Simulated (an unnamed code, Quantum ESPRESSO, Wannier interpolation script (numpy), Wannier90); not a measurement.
# 2H NiF2 monolayer: intrinsic Hall effects

Wanted: a Wannier model of 2H NiF2 monolayer with spin–orbit coupling, checked against the run, and its Hall response.

Main program and level: unnamed code; PBE, plane waves, spinors with spin–orbit coupling; Wannier interpolation.

## 1. Starting point

The cell holds 3 atoms: 1 Ni and 2 F. Cell: a = 2.306 Å, b = 2.306 Å, c = 15.340 Å, α = 90.0°, β = 90.0°, γ = 120.0°. own sheet built from covalent radii, 13 A of vacuum; start for a relaxation. Vacuum lies along c.

As a file:

```cif
data_structure
_symmetry_space_group_name_H-M 'P 1'
_symmetry_Int_Tables_number 1
_cell_length_a 2.3059
_cell_length_b 2.3059
_cell_length_c 15.3400
_cell_angle_alpha 90.000
_cell_angle_beta 90.000
_cell_angle_gamma 120.000
_cell_volume 70.64
loop_
_atom_site_label
_atom_site_type_symbol
_atom_site_fract_x
_atom_site_fract_y
_atom_site_fract_z
_atom_site_occupancy
Ni1 Ni 0.00000 0.00000 0.50000 1
F2 F 0.33333 0.66667 0.57641 1
F3 F 0.33333 0.66667 0.42359 1
```

 

## 2. Coarse relaxation

The built sheet is only a guess, so atoms and in-plane cell are relaxed first, cheaply: no spin–orbit coupling and a coarse mesh. The height of the cell is held.

Input file input.yaml:

```yaml
crystal:
  lattice:
    - [2.30594, 0.0, 0.0]
    - [-1.15297, 1.997003, 0.0]
    - [0.0, 0.0, 15.34]
  atoms:
    - { symbol: Ni, position: [0.0, 0.0, 0.5], spin: 2.0 }
    - { symbol: F, position: [0.33333333, 0.66666667, 0.57641072] }
    - { symbol: F, position: [0.33333333, 0.66666667, 0.42358928] }
magnetization:
  spin_polarized: true
kpoints:
  mp_grid: { grid: [8, 8, 1] }
scf:
  occupations: { method: fermi_dirac, width: 0.05 }
  max_iter: 100
  lower_state_search: "off"
hamiltonian:
  xc: pbe
  pseudopotentials: { kind: paw, paw: { folder: soft_1 } }
relax:
  adjacent_minimum: "off"
  f_tol: 0.05
  max_steps: 40
  cell: { fix: [c, alpha, beta] }
```

On the command line:

```bash
$ dft run input.yaml --threads 4 --pin off --max-ram 10240MiB --backend cpu --events-out ev --progress --plain --runs-dir out
```

Numbers of over 12 decimals in the logs are rounded to 6 here.

What it wrote:

```text
Engine: dft, aarch64-unknown-linux-gnu
Pseudopotentials: kind: paw
Pseudopotential: Ni, paw, valence charge 18, recommended cutoff 420 eV (normal), soft_1/Ni.paw
Pseudopotential: F, paw, valence charge 7, recommended cutoff 420 eV (normal), soft_1/F.paw
Functional definition: PBE
  parameter kappa = 0.804
  parameter beta = 0.066725
[...]
cell:  # Å, volume = 112.0002 Å³
    - [2.903564, 0, 0.0]
    - [-1.451782, 2.514560, 0.0]
    - [0.0, 0.0, 15.34]
  atoms:
    - { symbol: Ni, position: [3.7007434429898756e-17, 3.2895496857430804e-17, 0.5] }
    - { symbol: F, position: [0.333333, 0.666667, 0.579492] }
    - { symbol: F, position: [0.333333, 0.666667, 0.420508] }
[key lines of the parts left out:]
SCF converged after 10 iterations
Magnetization: 2.0000 μB (17.0000 up, 15.0000 down)
Free energy (F): -7454.669976 eV
Fermi energy:    -3.150975 eV
P = ⅓ Tr σ = 0.0080 GPa (0.080 kbar)
```

It took 16 s on 4 threads of Arm Neoverse V2, shared host; peak memory 0.4 GiB; 49 s of CPU time.

Step by step:

| step | energy less that of the first step (eV) | largest force component (eV/Å) | pressure (GPa) | volume (Å³) |
| --- | --- | --- | --- | --- |
| 1 | 0.0000 | 7.9590 | 50.30 | 70.64 |
| 2 | -2.4009 | 4.2256 | 27.48 | 77.69 |
| 3 | -3.7082 | 1.5812 | 11.93 | 85.08 |
| 4 | -4.1499 | 0.3549 | 2.36 | 92.75 |
| 5 | -4.1769 | 0.0583 | -0.48 | 95.44 |
| 6 | -4.1772 | 0.0210 | -0.53 | 95.37 |
| 7* | -4.5228 | 0.0494 | 4.28 | 95.37 |
| 8 | -4.7343 | 0.0374 | 1.64 | 103.76 |
| 9 | -4.7676 | 0.0695 | 0.04 | 110.25 |
| 10 | -4.7688 | 0.0015 | -0.02 | 109.95 |
| 11* | -4.8126 | 0.0083 | 0.43 | 109.95 |
| 12 | -4.8148 | 0.0046 | 0.13 | 111.44 |
| 13 | -4.8146 | 0.0047 | 0.00 | 112.00 |
| 14* | -4.8166 | 0.0044 | 0.01 | 112.00 |

Relaxation steps marked * repeat the geometry before them on a plane-wave basis chosen anew for their cell, so energy and pressure can jump there.

Forces are held to the 12 operations that the run works with; a distortion that breaks them can't arise in this run.

| cell as run | before | after | change |
| --- | --- | --- | --- |
| a (Å) | 2.306 | 2.904 | +25.9 % |
| b (Å) | 2.306 | 2.904 | +25.9 % |

The atoms that moved most (Å, along periodic axes as changes of fractional coordinates times the final cell, across vacuum about the mean position):

| atom | dx | dy | dz | length |
| --- | --- | --- | --- | --- |
| F3 | 0.000 | 0.000 | -0.047 | 0.047 |
| F2 | 0.000 | 0.000 | 0.047 | 0.047 |

The relaxed structure:

```xyz
3
Lattice="2.9036 0.0000 0.0000 -1.4518 2.5146 0.0000 0.0000 0.0000 15.3400" Properties=species:S:1:pos:R:3
Ni    0.0000    0.0000    7.6700
F     0.0000    1.6764    8.8894
F     0.0000    1.6764    6.4506
```

## 3. Relaxation

A finer mesh and a tighter force limit carry the relaxation on; a new start also renews the basis for the changed cell.

input.yaml, the sections that differ from step 2:

```yaml
crystal:
  lattice:
    - [2.9035641183, 0.0, 0.0]
    - [-1.4517820591, 2.514560288, 0.0]
    - [0.0, 0.0, 15.34]
  atoms:
    - { symbol: Ni, position: [0.0, 0.0, 0.5], spin: 2.0 }
    - { symbol: F, position: [0.3333333333, 0.6666666667, 0.5794917028] }
    - { symbol: F, position: [0.3333333333, 0.6666666667, 0.4205082972] }
kpoints:
  mp_grid: { grid: [9, 9, 1] }
relax:
  adjacent_minimum: "off"
  f_tol: 0.01
  max_steps: 60
  cell: { fix: [c, alpha, beta] }
# magnetization, scf, hamiltonian: as in step 2
```

What it wrote:

```text
[...]
Crystal: 3 atoms, lattice volume = 112.000 Å³
Basis set: ecut = 420 eV, 2163 PW (Γ), exchange–correlation on 40×40×216 points (8 copies of the dense FFT grid, shifted against one another)
Bands: 21, of which v1, the nominal top of the filled ones, is band 16 counted from 1 (15 counted from 0)
Symmetry: 12 space group operations
[...]
--- Relaxed structure (1 steps of the walk, 1 accepted, 1 SCFs on fresh bases) ---
[...]
cell:  # Å, volume = 112.0002 Å³
    - [2.903564, -2.886749076277029e-11, 0.0]
    - [-1.451782, 2.514560, 0.0]
    - [0.0, 0.0, 15.34]
  atoms:
    - { symbol: Ni, position: [0.0, -2.878355989888598e-17, 0.5] }
    - { symbol: F, position: [0.333333, 0.666667, 0.5794917028] }
    - { symbol: F, position: [0.333333, 0.666667, 0.4205082972] }
[key lines of the parts left out:]
SCF converged after 6 iterations
Magnetization: 2.0000 μB (17.0000 up, 15.0000 down)
Free energy (F): -7454.670092 eV
Fermi energy:    -3.151079 eV
P = ⅓ Tr σ = 0.0084 GPa (0.084 kbar)
```

Wall time 3.2 s (4 threads); peak memory 0.41 GiB.

Little changed from the start: no atom moved by 0.005 Å and no cell edge by 0.1 %.

The relaxations use PAW potentials, the runs below norm-conserving ones.

## 4. SCF on spinors

Anomalous and spin Hall currents need spin–orbit coupling here, so the states are spinors from the start. The run fixes the density and the energy scale for the windows of the Wannier step. With the coupling on, the direction of the moments lowers the symmetry and decides which components may be finite. A path through the zone is solved too, as a test for the model.

Starting order: parallel moments, majority spin along (0.00, 0.00, 1.00).

Input file input.yaml:

```yaml
crystal:
  lattice:
    - [2.9035641183, 0.0, 0.0]
    - [-1.4517820591, 2.514560288, 0.0]
    - [0.0, 0.0, 15.34]
  atoms:
    - { symbol: Ni, position: [0.0, 0.0, 0.5], spin: 2.0, spin_axis: [0.0, 0.0, 1.0] }
    - { symbol: F, position: [0.3333333333, 0.6666666667, 0.5794917028] }
    - { symbol: F, position: [0.3333333333, 0.6666666667, 0.4205082972] }
kpoints:
  mp_grid: { grid: [8, 8, 1] }
  band_path:
    path:
      - [0.0, 0.0, 0.0]
      - [0.5, 0.0, 0.0]
      - [0.3333333333, 0.3333333333, 0.0]
      - [0.0, 0.0, 0.0]
    npoints: 15
scf:
  occupations: { method: fermi_dirac, width: 0.05 }
  n_extra_bands: 6
  max_iter: 120
  lower_state_search: "off"
hamiltonian:
  xc: pbe
  pseudopotentials: { kind: nc_fr }
magnetization:
  noncollinear: true
  spin_orbit: true
basis:
  ecutwfc: 1070.0
output:
  write_bands: true
  eigenvalues: true
checkpoint:
  write: ck
```

What it wrote:

```text
Warning: basis.ecutwfc = 1070 eV is below the records' recommended 1333.357926 eV, and the density's cutoff is lower with it unless basis.ecutrho_ratio is high enough to keep the records' density cutoff: compare with a run at a higher cutoff
[...]
Crystal: 3 atoms, lattice volume = 112.000 Å³
Basis set: ecut = 1070 eV, 8943 PW (Γ)
Bands: 38, of which v1, the nominal top of the filled ones, is band 32 counted from 1 (31 counted from 0)
Symmetry: 6 space group operations + 6 with time reversal
[...]
k-points: 15 of 64 (time reversal used)
Projection manifold: j_resolved (fully-relativistic pseudo-atomic orbitals)
[...]
Starting moments: Σ|m| = 2 μB on 1 of 3 sites
[...]
SCF iter   1: F=—  HF=-5906.440649 eV  |F-HF|=—  |Δ(HF+E_count)|=         —  Δρ=7.58e-2  dr2=3.40e0  dr2_m=1.41e0  ethr=3.10e-3  |M|=1.99e0 ∫|m|=2.00e0 μB  |m|>n=1.7e-1 m-floor=1.7e-1 τ_xc=0.0e0 mc-row=1.7e-1  β_m=1.00  ⟨swp⟩=13.1  Hψ=3705  notcnv=0
[...]
SCF iter   7: F=—  HF=-5905.982129 eV  |F-HF|=—  |Δ(HF+E_count)|=   2.34e-3  Δρ=6.58e-3  dr2=4.34e-4  dr2_m=1.21e-2  ethr=1.54e-6  |M|=1.99e0 ∫|m|=2.05e0 μB  |m|>n=1.9e-1 m-floor=3.8e-1 τ_xc=3.3e-2 mc-row=3.8e-1 uncertified=16786  β_m=0.30  ⟨swp⟩=2.7  Hψ=1144  notcnv=0
[...]
spin-set hold released at iteration 7 (site moments contracting): the magnetisation degrees of freedom join the quasi-Newton model from the next iteration; the mixer history was flushed
SCF iter   8: F=—  HF=-5905.983575 eV  |F-HF|=—  |Δ(HF+E_count)|=   1.45e-3  Δρ=5.25e-3  dr2=4.00e-4  dr2_m=7.74e-3  ethr=1.36e-6  |M|=1.99e0 ∫|m|=2.05e0 μB  |m|>n=3.6e-1 m-floor=3.6e-1 τ_xc=3.5e-2 mc-row=3.6e-1 uncertified=17782  β_m=0.53  ⟨swp⟩=2.0  Hψ=1029  notcnv=0
[...]
SCF iter  15: F=-5905.986200 eV  HF=-5905.986200 eV  |F-HF|=3.16e-9  |Δ(HF+E_count)|=   1.51e-9  Δρ=3.18e-6  dr2=4.85e-9  dr2_m=2.27e-9  ethr=1.07e-10  |M|=1.99e0 ∫|m|=2.05e0 μB  |m|>n=0.0e0 m-floor=0.0e0 τ_xc=5.0e-2 mc-row=0.0e0 uncertified=2754  ⟨swp⟩=1.3  Hψ=1812  notcnv=0
SCF 1 converged in 15 iterations: F = -5905.986200 eV  dr2 = 4.85e-9
NSCF: frozen V_eff on 46 k-points
SCF converged after 15 iterations
Magnetization: |M| = 1.9851 μB,  M = (-0.0000, -0.0000, +1.9851) μB
Absolute magnetization: 2.0518 μB (∫|m|)
  site 0: m = (-0.0000, +0.0000, +1.6145) μB, |m| = 1.6145 μB  (R = 0.86 Å)
  site 1: m = (-0.0000, -0.0000, +0.1636) μB, |m| = 0.1636 μB  (R = 0.86 Å)
  site 2: m = (+0.0000, -0.0000, +0.1636) μB, |m| = 0.1636 μB  (R = 0.86 Å)
Free energy (F): -5905.986200 eV
[...]
Internal energy: -5905.964607 eV  (E = F + TS)
E sigma→0 (E₀):  -5905.975403 eV
Entropy (-TS):   -0.021593 eV (-7.198 meV/atom)
Fermi energy:    -3.121584 eV
[...]
--- Band table (eV; the first three rows and the last of 15) ---
  k-point 0: bands = [... 28 lower, -4.5150, -4.3843, -3.4533, -3.3153, -3.0703, -2.9768, -0.7489, -0.5196, ... 2 higher]
  k-point 1: bands = [... 28 lower, -4.5572, -4.4242, -3.4770, -3.3368, -3.0829, -2.9200, -0.1654, 0.0790, ... 2 higher]
  k-point 2: bands = [... 28 lower, -4.6538, -4.5131, -3.5367, -3.3759, -3.0428, -2.7323, 1.1758, 1.4465, ... 2 higher]
  k-point 14: bands = [... 28 lower, -4.6301, -4.2562, -4.1286, -3.1930, -2.8265, -2.4471, 4.5968, 4.7833, ... 2 higher]
```

Elapsed: 45 s, on 4 threads; peak memory 1.5 GiB.

This step gave:

```yaml
fermi_energy: -3.122 eV
magnetization: 1.985 μB
```

Spin moment about the atom, smooth weight 0.5 Å wide by atom:

| atom | x (μB) | y (μB) | z (μB) | size |
| --- | --- | --- | --- | --- |
| Ni1 | 0.00 | 0.00 | 1.61 | 1.61 |
| F2 | 0.00 | 0.00 | 0.28 | 0.28 |
| F3 | 0.00 | 0.00 | 0.28 | 0.28 |

The run ends ferromagnetic, in the typed pattern.

The cutoff lies under the one recommended for these potentials, to save time; total energies need not be converged at it.

## 5. Topological invariants

The run restarts from the converged density, follows the filled states over planes of the zone, and reads parities where the symmetry of the state allows it.

input.yaml, the sections that differ from step 4:

```yaml
kpoints:
  mp_grid: { grid: [8, 8, 1] }
checkpoint:
  read: ck
output:
  topological_invariants: true
# crystal, scf, hamiltonian, magnetization, basis: as in step 4
```

What it wrote:

```text
[...]
Crystal: 3 atoms, lattice volume = 112.000 Å³
Basis set: ecut = 1070 eV, 8943 PW (Γ)
Bands: 38, of which v1, the nominal top of the filled ones, is band 32 counted from 1 (31 counted from 0)
Symmetry: 6 space group operations + 6 with time reversal
[...]
k-points: 15 of 64 (time reversal used)
[...]
smallest direct gap kept (no minimum is searched for): 0.0761 eV, known to 6.4e-3 eV, at k = (0.3346, 0.3346, 0.0000) in reciprocal vectors
  plane       C
  k3 = 0      –   in a cell that reaches it, or an image of one, bands 32 and 33 are not found separated: smallest gap kept 0.0761 eV, known to 6.4e-3 eV, at k = (0.3346, 0.3346, 0.0000) in reciprocal vectors
[key lines of the parts left out:]
Converged-ψ floor refinement (derivative, response, wavefunction or occupation consumer): ⟨swp⟩=7.8  Hψ=1972  notcnv=0
SCF converged after 3 iterations
Magnetization: |M| = 1.9851 μB,  M = (-0.0000, -0.0000, +1.9851) μB
Free energy (F): -5905.986200 eV
Fermi energy:    -3.121699 eV
```

Elapsed: 51 s, on 4 threads; peak memory 1.9 GiB; 3.3 min of CPU time.

Planes of the zone:

| normal | place | result |
| --- | --- | --- |
| b3 | centre | bands touch or are unresolved |

The lowest 32 bands and the next ones touch, or come too close for this mesh to tell, so no index of the whole zone is read.

## 6. Wannier functions

The dense sums are done on a tight-binding model made from this coarse mesh. The frozen window covers the Fermi energy, where the model has to be best; the outer window reaches high to give the trial orbitals states to project on.

Trial orbitals: Ni 4s, Ni 3d, F 2s and F 2p (28 spinor functions). The windows are counted from the Fermi energy of the run before: outer to 13.1 eV above it, frozen to 2.2 eV.

Edit input.yaml of step 5 so:

```diff
@@ -26,3 +26,12 @@
   read: ck
+  post_process_only: true
 output:
-  topological_invariants: true
+  wannier:
+    kmesh: [5, 5, 1]
+    projections:
+      - { species: Ni, l: s, shell: 4 }
+      - { species: Ni, l: d, shell: 3 }
+      - { species: F, l: s, shell: 2 }
+      - { species: F, l: p, shell: 2 }
+    seedname: w
+    disentanglement: { window: [-26.82, 9.99], frozen_window: [-26.82, -0.87] }
```

What it wrote:

```text
[...]
Crystal: 3 atoms, lattice volume = 112.000 Å³
Basis set: ecut = 1070 eV, 8943 PW (Γ)
Bands: 38, of which v1, the nominal top of the filled ones, is band 32 counted from 1 (31 counted from 0)
Symmetry: 6 space group operations + 6 with time reversal
[...]
k-points: 15 of 64 (time reversal used)
Projection manifold: j_resolved (fully-relativistic pseudo-atomic orbitals)
[...]
SCF 1: post-processed at a frozen density
[...]
WARN: eigensolver did not converge (k=0): 2 band(s) unlocked after 20 sweeps at ethr=3.07e-12 eV (storage-precision floor; scheduled 1.00e-12 eV) (lowest unlocked band 36, counted from 0; max residual 4.32e-4 eV among the unlocked bands, 4.32e-4 eV over every band; other slots of this pass that fall short are told together in one closing line; warning suppressed until the next SCF loop or pass starts)
WARN: eigensolver did not converge in 7 slots of this pass, the one above among them; of largest residual over every band (k=7): 2 band(s) unlocked (lowest unlocked band 36, counted from 0; max residual 3.20e-2 eV among the unlocked bands, 3.20e-2 eV over every band); of lowest unlocked band (k=0): band 36
the Wannier pass solved 9 of the 25 points of its mesh, and has the states at the others by symmetry: states obtained by the crystal's operations at points that were solved too leave a residual of 6.35e-13 eV (read by the count's bands and the next), within 1.11e-5 eV
[...]
post-processed at a frozen density (a non-self-consistent diagonalisation pass)
Frozen density: held to its close (this run's Kohn–Sham map moves it by 0.992 times the closing residual that it is held to, a close tighter than 2.5e-8 e/Å³ being held as that figure; up to 4 times is held)
Magnetization: |M| = 1.9851 μB,  M = (+0.0000, -0.0000, +1.9851) μB
Absolute magnetization: 2.0518 μB (∫|m|)
  site 0: m = (+0.0000, -0.0000, +1.6145) μB, |m| = 1.6145 μB  (R = 0.86 Å)
  site 1: m = (-0.0000, +0.0000, +0.1636) μB, |m| = 0.1636 μB  (R = 0.86 Å)
  site 2: m = (+0.0000, -0.0000, +0.1636) μB, |m| = 0.1636 μB  (R = 0.86 Å)
Free energy (F): -5905.986200 eV
[...]
Internal energy: -5905.964607 eV  (E = F + TS)
E sigma→0 (E₀):  -5905.975403 eV
Entropy (-TS):   -0.021593 eV (-7.198 meV/atom)
Fermi energy:    -3.121584 eV
[...]
--- Band table (eV; the first three rows and the last of 15) ---
  k-point 0: bands = [... 28 lower, -4.5150, -4.3843, -3.4533, -3.3153, -3.0703, -2.9768, -0.7489, -0.5196, ... 2 higher]
  k-point 1: bands = [... 28 lower, -4.5572, -4.4242, -3.4770, -3.3368, -3.0829, -2.9200, -0.1654, 0.0790, ... 2 higher]
  k-point 2: bands = [... 28 lower, -4.6538, -4.5131, -3.5367, -3.3759, -3.0428, -2.7323, 1.1758, 1.4465, ... 2 higher]
  k-point 14: bands = [... 28 lower, -4.6301, -4.2562, -4.1286, -3.1930, -2.8265, -2.4471, 4.5968, 4.7833, ... 2 higher]
```

It took 44 s on 4 threads; peak memory 1.3 GiB.

The run warns that some states missed the solver's threshold; the test on the path below shows whether that reached the model.

The run wrote the overlaps, projections and energies for the next step.

(Part 1 of 2 ends here.)

[Logs and program files are shortened in this print: banners, set-up blocks, solver, clock and traceback lines can be left out without a mark of their own.]

[Logs are printed without paths, hosts, clocks, repeated set-up lines and the standing remarks that a program may print on its own settings, such as how far it seeks lower states.]

[Hosts, paths, dates, database ids (printed as entryN), source tags and the programs' standing remarks are cut or masked in the printed files.]

[Where a cell is said to come from a database of computed structures, the database is the Materials Project.]

[Lattice constants of own cells that a recipe calls measured were typed without a cited source.]

[This study's Quantum ESPRESSO runs used version 7.5.]
